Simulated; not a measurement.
# Generalised stacking fault on (111) (glide set) of a Ge-Sn solid solution (48 atoms): cost and accuracy of settings, part 3 of 3

Aim: see how far forces, energy and pressure of generalised stacking fault on (111) (glide set) of a Ge-Sn solid solution (48 atoms) move when the settings change, and what each change costs. A setting counts as converged where the r.m.s. difference of forces stays under 1 % of the r.m.s. force.

Kohn-Sham DFT, PBE, PAW (set soft_2), plane waves.

The cell: 34 Ge and 14 Sn. The host structure and its lattice constant were typed by rule, without a check against the phase diagram.

So far. Step 9 (Dispersion D3(BJ)): Forces differ from the reference by 53 meV/Å r.m.s., 5.0 % of their size; the pressure by -1.7 GPa. Step 10 (Spin polarised): Forces differ from the reference by 0.01 meV/Å r.m.s., 9.0e-4 % of their size. It took 3 min and 17 cycles; the reference's time can't be set against it, since the two runs asked for unlike analyses. The run ended on the unpolarised solution; from a start without moments that doesn't show that none is preferred.

## 11. A changed input

A doubtful change is made on purpose, to see how the program answers.

Contents of input.yaml:

```yaml
crystal:
  lattice:
    - [8.33424, 0.0, 0.0]
    - [0.0, 7.21767, 0.0]
    - [3.81983, 0.0, 20.51464]
  atoms:
    [... the 48 atom lines of step 2 ...]
kpoints:
  mp_grid: { grid: [2, 2, 1] }
hamiltonian:
  xc: pbe
scf:
  occupations: { method: gaussian, width: 0.05 }
  max_iter: 60
output:
  forces: true
basis:
  ecutrho_ratio: 1
```

Launch:

```console
dft run input.yaml --threads 4 --pin off --max-ram 8192MiB --backend cpu --events-out ev --progress --plain --runs-dir out
```

Numbers of over 12 decimals in the logs are rounded to 6 here.

Output:

```text
Warning: basis.ecutrho_ratio = 1 (ecutrho = 420 eV) is below the records' recommended 1680 eV
settings of this run that can trade accuracy for cost: basis.ecutrho_ratio < 4 [...]
[...]
Crystal: 48 atoms, lattice volume = 1234.033 Å³
Basis set: ecut = 420 eV, 24073 PW (Γ), exchange–correlation on 96×80×216 points (8 copies of the dense FFT grid, shifted against one another)
Bands: 384, of which v1, the nominal top of the filled ones, is band 336 counted from 1 (335 counted from 0)
Symmetry: 1 space group operations
[...]
k-points: 4
[...]
SCF iter   1: F=—  HF=-230450.082561 eV  |F-HF|=—  |Δ(HF+E_count)|=         —  Δρ=3.59e-3  dr2=1.05e-1  ethr=1.77e-3  ⟨swp⟩=6.2  Hψ=6622  notcnv=0  defer=1
[...]
SCF iter   7: F=-230450.035225 eV  HF=-230450.035225 eV  |F-HF|=2.77e-7  |Δ(HF+E_count)|=   1.63e-6  Δρ=3.37e-6  dr2=1.40e-7  ethr=1.49e-10  ⟨swp⟩=4.0  Hψ=4623  notcnv=0
SCF 1 converged in 7 iterations: F = -230450.035225 eV  dr2 = 1.40e-7
[...]
SCF converged after 7 iterations
Free energy (F): -230450.035225 eV
[...]
Internal energy: -230450.022299 eV  (E = F + TS)
E sigma→0 (E₀):  -230450.028762 eV
Entropy (-TS):   -0.012926 eV (-0.269 meV/atom)
Fermi energy:    8.465102 eV
[...]
--- Forces (eV/Å), atoms counted from 1 ---
  atom   1  Ge     2.00515206    -2.10343341    -1.27621679
  atom   2  Sn     1.39887148    -0.63880421    -1.24188165
  atom   3  Sn    -1.71254682     0.66098951     1.00433804
  atom   4  Ge     1.31797426     0.52601690     0.95475126
  atom   5  Sn     3.09085265     0.10762184     1.32890306
  atom   6  Ge    -1.54583863     0.91355046    -0.23681532
  atom   7  Ge     2.44191208    -1.24713880     0.93974913
  atom   8  Ge    -1.43604997    -0.84360283    -1.88050610
  atom   9  Ge     3.79603140    -2.69588789     1.29051658
  atom  10  Ge    -0.95790964    -1.03027436    -2.90372764
  atom  11  Sn    -1.30679997    -0.83523124     0.70910280
  atom  12  Ge     1.94910180    -0.67581785     0.46975147
  atom  13  Sn     0.25116754    -0.02777094    -1.82448094
  atom  14  Sn     0.13584086     0.06792087     1.74130327
[...]
atom  47  Ge    -0.35277948     0.42353274     0.67786832
  atom  48  Ge    -2.81589024     1.76464989     0.35888424
  max |Σ_I F_I| component: 2.28e-4 eV/Å
settings of this run that can trade accuracy for cost: basis.ecutrho_ratio < 4 [...]
```

It took 45 s on 4 threads of Arm Neoverse V1, shared host; peak memory 6.1 GiB; 2.9 min of CPU time.

The run converged on the changed input; its numbers don't describe the system as set up.

The change made on purpose: basis.ecutrho_ratio = 1.

How far it lies from the reference, the plane-wave single point:

| Quantity | Value |
| --- | --- |
| r.m.s. difference of force components | 486 meV/Å |
| longest difference of force vectors | 2029 meV/Å |
| force difference over r.m.s. force | 45.9 % |

## 12. The ladder side by side

Differences are against the plane-wave reference (Kohn-Sham DFT, PBE, PAW (set soft_2), plane waves), whose r.m.s. force component is 1.06 eV/Å. Energies are set beside the reference only for runs with its functional, potentials and electron count. The program adds a Pulay correction for the finite basis to its stress, so pressure follows the cutoff otherwise than in a code without one. Times are for 4 threads of Arm Neoverse V1, shared host. The reference's time includes the DOS, ELF and grids, which some other runs skip.

| run | Δ force, r.m.s. (meV/Å) | share of r.m.s. force (%) | Δ energy (meV/atom) | Δ pressure (GPa) | cycles | time | host memory (GiB) |
| --- | --- | --- | --- | --- | --- | --- | --- |
| reference | - | - | - | - | 8 | 2 min | 5.4 |
| cutoff 250 eV | 32.6 | 3.08 | 1033 | -0.868 | 9 | 61 s | 4.1 |
| functional PBEsol | 40.4 | 3.82 | - | -2.76 | 8 | 1.9 min | 5.4 |
| support functions medium | 0.417 | 0.0394 | -1.36 | 5.0e-4 | 12 | 2.8 min | 2.6 |
| Γ point alone | 257 | 24.3 | 269 | 2.29 | 12 | 25 s | 1.7 |
| support functions low | 0.433 | 0.0409 | -1.36 | 0.0017 | 11 | 2.5 min | 2.6 |
| functional revPBE | 22.9 | 2.16 | - | 1.17 | 8 | 1.8 min | 5.4 |
| dispersion D3(BJ) | 53.3 | 5.03 | - | -1.69 | 8 | 1.7 min | 5.4 |
| spin polarised § | 0.01 | 9.0e-4 | 0 | 0 | 17 | 3 min | 6.2 |

§ No starting moments were typed, so this run doesn't test for magnetism.

## 13. The reference in detail

With the settings judged, the reference run is read for its physics.

Length of the force by element:

| element | coordination | atoms | mean length of the force (eV/Å) | spread | least | most |
| --- | --- | --- | --- | --- | --- | --- |
| Ge | all | 34 | 1.43 | 1.01 | 0.0675 | 4.83 |
| Sn | all | 14 | 1.83 | 0.836 | 0.094 | 3.33 |

Löwdin charges by element (they lack the spilled electrons, 0.023 e an atom on average):

| element | coordination | atoms | mean charge (e) | spread | least | most |
| --- | --- | --- | --- | --- | --- | --- |
| Ge | all | 34 | -0.066 | 0.0605 | -0.210 | 0.0282 |
| Sn | all | 14 | 0.239 | 0.0514 | 0.160 | 0.331 |

Charge against the make-up of the first shell:

| Sn neighbours of Ge | atoms | mean charge (e) |
| --- | --- | --- |
| 0 | 7 | 0.022 |
| 1 | 16 | -0.055 |
| 2 | 9 | -0.122 |
| 3 | 2 | -0.204 |

States in the cell by windows of 1 eV, zero at the Fermi level; the larger projections on atomic orbitals stand beside the total:

| from (eV) | to (eV) | total | Ge p | Sn p | Ge s | Sn s |
| --- | --- | --- | --- | --- | --- | --- |
| -14 | -13 | 0.0 | 0.0 | 0.0 | 0.0 | 0.0 |
| -13 | -12 | 0.5 | 0.0 | 0.0 | 0.3 | 0.2 |
| -12 | -11 | 9.4 | 1.2 | 0.7 | 5.4 | 2.1 |
| -11 | -10 | 16.8 | 2.7 | 1.5 | 9.5 | 2.9 |
| -10 | -9 | 18.1 | 3.4 | 1.7 | 9.7 | 3.1 |
| -9 | -8 | 6.2 | 1.4 | 0.7 | 3.0 | 1.0 |
| -8 | -7 | 19.1 | 5.4 | 2.7 | 8.2 | 2.5 |
| -7 | -6 | 11.3 | 3.6 | 1.6 | 4.1 | 2.0 |
| -6 | -5 | 6.6 | 2.3 | 0.9 | 2.1 | 1.2 |
| -5 | -4 | 7.8 | 3.5 | 1.7 | 1.7 | 0.9 |
| -4 | -3 | 30.2 | 19.9 | 7.8 | 1.5 | 0.8 |
| -3 | -2 | 32.1 | 23.2 | 7.8 | 0.6 | 0.3 |
| -2 | -1 | 26.6 | 19.3 | 6.4 | 0.5 | 0.2 |
| -1 | 0 | 7.4 | 4.9 | 1.7 | 0.6 | 0.2 |
| 0 | 1 | 10.8 | 4.8 | 2.0 | 3.0 | 0.6 |
| 1 | 2 | 26.9 | 13.0 | 4.8 | 5.4 | 1.8 |
| 2 | 3 | 28.2 | 14.3 | 5.0 | 3.9 | 2.4 |
| 3 | 4 | 31.3 | 17.9 | 6.4 | 1.8 | 1.1 |

Between -25 and -14 eV lie 480 more states.

The levels nearest the highest filled one (over half full), pooled over k-points and spins:

| level less the highest filled one (eV) | occupation |
| --- | --- |
| -0.429 | 2 |
| -0.389 | 2 |
| -0.330 | 2 |
| -0.126 | 2 |
| -0.0155 | 1.82 |
| 0 | 1.64 |
| 0.0544 | 0.528 |
| 0.120 | 0.013 |
| 0.279 | 0 |
| 0.363 | 0 |
| 0.384 | 0 |
| 0.526 | 0 |

Electrostatic potential energy in the ca plane at fractional y = 0.000, with atoms of Ge and Sn within 0.2 Å of it. With pseudopotentials it is smooth inside the atoms' cores, unlike the true potential.

Values in eV, 12 rows by 16 columns, each cell a mean:
```
 11  11  10  10  10   7   9  11  10   7  10  10   8  10  11   2
 11  12  12  11   9  -3  -2   7   4   7  10   9   6   8  10   7
 11  11  11  12   8   1   4  -3  -1   0  11  11   9   9  10   8
 10   9   9  11  10  -2  -2  -4   9   0  10  12  11  11  11  10
 10   7   6  10  10   6   3   6  -3  -1  10  12  11  12  12   7
 11   9   7  10   9   7  10  11   8   7  11  11  10  11  11  -2
 11  11  11  11  10   8  10  11  10   7  10   9   7   9  10   1
 11  12  12  12  10  -3  -2   9   7   8  10   8   4   6   9   5
 11  11  11  11   9 -12 -15   1 -14   1  11  10   8   8   9   5
 11   9   8  10  10  -5 -13   0 -17  -7  11  12  11  11  11   9
 10   7   4   8  10   8   6   8  -7   0  11  12  12  12  12   7
 11   9   6   8   9   7  11  11   9   8  11  11  11  12  11  -1
```
Columns run along c (16.0 Å, from fractional 0.23 to 1.00 of the cell; values clipped at the 3rd and 97th percentile), rows up along a (8.3 Å). Atoms in or near the plane, at fractional coordinates: Ge at (0.52, 0.26), Ge at (0.64, 0.21), Sn at (0.52, 0.76), Sn at (0.64, 0.71).

Valence density in the ca plane at fractional y = 0.000, with atoms of Ge and Sn within 0.2 Å of it. It is the smooth field of the valence electrons, not physical close to the nuclei.

Ten steps, logarithmic in the rise over the least value, from '0' (0 e/Å³) to '9' (31 e/Å³), each cell a mean:
```
00000000000000110000000001000000000000000012
00000000000000111100000001000000111100000011
00000000000000122210000111100000111110000011
00000000000001245521112221100000011110000011
00000000000001368742124542100000001100000000
00000000000001257752236774200000000000000000
00000100000000135532136875200000000000000000
00001111000000112221124664200000000000000001
00001111100000111100011232100000000000000001
00001111100000110000000111100000000000000012
00000011000000100000000011000000000000000013
00000000000000010000000001000000011000000012
00000000000000111000000001000000111110000012
00000000000000122110000011000000111110000011
00000000000000245421111111000000111110000011
00000000000001269841123432100000011110000011
00000000000000269942126983100000000000000000
00000110000000125531126994100000000000000000
00001111000000111111113663100000000000000001
00011111100000011000001221100000000000000001
00001111100000100000000111000000000000000012
00000111000000100000000001000000000000000013
```
Columns run along c (16.0 Å, from fractional 0.23 to 1.00 of the cell), rows up along a (8.3 Å). Atoms in or near the plane, at fractional coordinates: Ge at (0.52, 0.26), Ge at (0.64, 0.21), Sn at (0.52, 0.76), Sn at (0.64, 0.71).

Mean Löwdin charges: Ge -0.07, Sn +0.24 e. Charges this small depend on the projection, at times even in sign. The charge on Ge changes by -0.073 e for each Sn neighbour that takes the place of another kind, on average.

## 14. Structure statistics

These statistics describe the geometry on which the runs were made.

Density 5.56 g/cm³, 25.71 Å³ an atom.

g(r), total and by pair (bins of 0.1 Å):

| r (Å) | total | Ge-Ge | Ge-Sn | Sn-Sn |
| --- | --- | --- | --- | --- |
| 2.25 | 0.00 | 0.00 | 0.00 | 0.00 |
| 2.35 | 0.63 | 0.63 | 0.76 | 0.00 |
| 2.45 | 0.00 | 0.00 | 0.00 | 0.00 |
| 2.55 | 11.10 | 10.90 | 11.40 | 10.80 |
| 2.65 | 0.37 | 0.49 | 0.00 | 1.45 |
| 2.75 | 0.00 | 0.00 | 0.00 | 0.00 |
| 2.85 | 0.42 | 0.42 | 0.51 | 0.00 |
| 2.95 | 0.00 | 0.00 | 0.00 | 0.00 |
| 3.05 | 0.00 | 0.00 | 0.00 | 0.00 |
| 3.15 | 0.00 | 0.00 | 0.00 | 0.00 |
| 3.25 | 0.00 | 0.00 | 0.00 | 0.00 |
| 3.35 | 0.00 | 0.00 | 0.00 | 0.00 |
| 3.45 | 0.00 | 0.00 | 0.00 | 0.00 |
| 3.55 | 0.00 | 0.00 | 0.00 | 0.00 |
| 3.65 | 0.00 | 0.00 | 0.00 | 0.00 |
| 3.75 | 0.00 | 0.00 | 0.00 | 0.00 |
| 3.85 | 0.00 | 0.00 | 0.00 | 0.00 |
| 3.95 | 0.00 | 0.00 | 0.00 | 0.00 |
| 4.05 | 0.26 | 0.10 | 0.50 | 0.00 |
| 4.15 | 12.90 | 12.60 | 14.00 | 9.21 |
| 4.25 | 0.57 | 0.47 | 0.69 | 0.56 |
| 4.35 | 0.04 | 0.09 | 0.00 | 0.00 |
| 4.45 | 0.30 | 0.26 | 0.21 | 1.02 |
| 4.55 | 0.00 | 0.00 | 0.00 | 0.00 |
| 4.65 | 0.16 | 0.16 | 0.19 | 0.00 |
| 4.75 | 0.00 | 0.00 | 0.00 | 0.00 |
| 4.85 | 8.08 | 7.66 | 8.94 | 6.33 |
| 4.95 | 1.61 | 1.75 | 1.36 | 2.07 |
| 5.05 | 0.07 | 0.07 | 0.08 | 0.00 |
| 5.15 | 0.35 | 0.32 | 0.47 | 0.00 |
| 5.25 | 0.00 | 0.00 | 0.00 | 0.00 |
| 5.35 | 0.00 | 0.00 | 0.00 | 0.00 |
| 5.45 | 0.00 | 0.00 | 0.00 | 0.00 |
| 5.55 | 0.00 | 0.00 | 0.00 | 0.00 |
| 5.65 | 0.03 | 0.00 | 0.00 | 0.31 |
| 5.75 | 0.18 | 0.16 | 0.25 | 0.00 |
| 5.85 | 1.90 | 1.97 | 1.73 | 2.32 |
| 5.95 | 1.24 | 1.35 | 1.11 | 1.14 |
| 6.05 | 0.05 | 0.05 | 0.06 | 0.00 |
| 6.15 | 0.18 | 0.18 | 0.22 | 0.00 |
| 6.25 | 0.30 | 0.30 | 0.27 | 0.51 |
| 6.35 | 0.38 | 0.34 | 0.41 | 0.49 |
| 6.45 | 4.60 | 4.65 | 4.60 | 4.37 |
| 6.55 | 0.22 | 0.12 | 0.39 | 0.00 |

Bonds by pair of elements; cutoffs follow the first minimum of g(r), held within bounds set by covalent radii, and pairs that aren't listed don't count as bonded:

| pair A-B | cutoff (Å) | bonds | mean length (Å) | spread (Å) | shortest (Å) | B about A | A about B |
| --- | --- | --- | --- | --- | --- | --- | --- |
| Ge-Ge | 3.18 | 48 | 2.56 | 0.08 | 2.33 | 2.82 | 2.82 |
| Ge-Sn | 3.23 | 40 | 2.56 | 0.087 | 2.31 | 1.18 | 2.86 |
| Sn-Sn | 2.84 | 8 | 2.56 | 0.019 | 2.54 | 1.14 | 1.14 |

How many atoms have how many bonded neighbours:

| element | mean | 4 |
| --- | --- | --- |
| Ge | 4 | 34 |
| Sn | 4 | 14 |

Rings of the network by King's shortest-path rule, up to 12 atoms, one path for each pair of neighbours; H, halogens, alkali and alkaline-earth atoms are left out, and the last column divides by all other atoms, bonded or not:

| ring size (atoms) | rings | per network atom |
| --- | --- | --- |
| 6 | 95 | 1.98 |

First main peaks of g(r), for some of the pairs, lie near 2.56 Å (Ge-Ge), 2.55 Å (Ge-Sn) and 2.56 Å (Sn-Sn). By these cutoffs all Ge atoms have 4 and all Sn atoms have 4 bonded neighbours. All rings counted have 6 atoms.

A closer look about Ge9, which bears the longest force: 10 atoms, nearest first, numbered in the order of the input, with positions taken from that point.

| atom | x | y | z | distance (Å) | bonds | Löwdin charge (e) | Fx | Fy | Fz (eV/Å) |
| --- | --- | --- | --- | --- | --- | --- | --- | --- | --- |
| Ge9 | 0.00 | 0.00 | 0.00 | 0.00 | 4 | -0.07 | 4.08 | -2.08 | 1.55 |
| Sn40 | -1.74 | 1.21 | -0.93 | 2.31 | 4 | 0.17 | -3.26 | -0.09 | 0.48 |
| Ge10 | 0.00 | 0.01 | 2.56 | 2.56 | 4 | -0.12 | -0.92 | -0.84 | -0.88 |
| Ge46 | 0.32 | -2.40 | -0.92 | 2.59 | 4 | -0.10 | -1.53 | 0.87 | 0.50 |
| Ge48 | 2.44 | 1.22 | -0.95 | 2.89 | 4 | 0.02 | -2.18 | 0.69 | -0.29 |
| Sn39 | -1.75 | 1.20 | -3.48 | 4.08 | 4 | 0.25 | -0.09 | -0.06 | -1.71 |
| Sn5 | -2.08 | -3.59 | -0.01 | 4.15 | 4 | 0.25 | 3.06 | 0.14 | 1.31 |
| Ge1 | 2.10 | -3.59 | 0.01 | 4.16 | 4 | -0.05 | 2.07 | -0.68 | -0.88 |
| Ge21 | 4.16 | 0.00 | 0.02 | 4.16 | 4 | -0.10 | 1.74 | -0.88 | -0.87 |
| Ge7 | -2.11 | -1.20 | 3.39 | 4.17 | 4 | -0.05 | 1.31 | -0.74 | 0.53 |

The column of bonds counts only the pairs Ge-Ge within 3.18 Å, Ge-Sn within 3.23 Å, Sn-Sn within 2.84 Å; other neighbours, such as metal atoms beside each other in a compound, aren't counted, and periodic images can show an atom twice.

## 15. Results

* free energy per atom: -4799.1362 eV/atom
* density: 5.559 g/cm³
* pressure: 5.836 GPa
* r.m.s. force component: 1.059 eV/Å
* wall time of the 10 DFT runs: 18 min

**Reading.** No finished run tests a higher cutoff or a denser k-mesh on its own, so convergence there is open, and in a cell without a clear gap sampling can be the largest error. Of the numerical variants, support functions medium (0.039 %) and support functions low (0.041 %) stay within 1 % of the reference; cutoff 250 eV (3.1 %) and Γ point alone (24 %) lie over 1 %. Among the changes of functional, dispersion, potentials or spin set against this reference that can be judged, dispersion D3(BJ) moves the forces most, by 53 meV/Å r.m.s. (5.0 %). Left aside here: spin polarised (0.01 meV/Å). At 48 atoms the fastest of the runs at a preset level, support functions low, takes roughly 1.2 times the time of plane waves (whose run also made extra analyses, so the like-for-like ratio is larger), in 11 SCF cycles against 8. Differences between support functions and plane waves include what basis error the plane-wave run still has.

Counting bands leaves a spacing of only 0.054 eV (on the run's k-points), which the smearing bridges: 3 levels are partly filled by over 2 %, so a gap, if any, is small at this level. By these cutoffs all Ge atoms have 4 and all Sn atoms have 4 bonded neighbours.

Caveats: In the spin-polarised runs the search for a state of lower energy was switched off. The geometry was built by rule, was displaced at random and isn't relaxed at this level: its force components are 1.1 eV/Å r.m.s. The pressure of 5.8 GPa belongs to a cell and atoms that aren't relaxed at this level.

[Logs are printed without paths, hosts, clocks, repeated set-up lines and the standing remarks that a program may print on its own settings, such as how far it seeks lower states.]

[Hosts, paths, dates, database ids (printed as entryN), source tags and the programs' standing remarks are cut or masked in the printed files.]
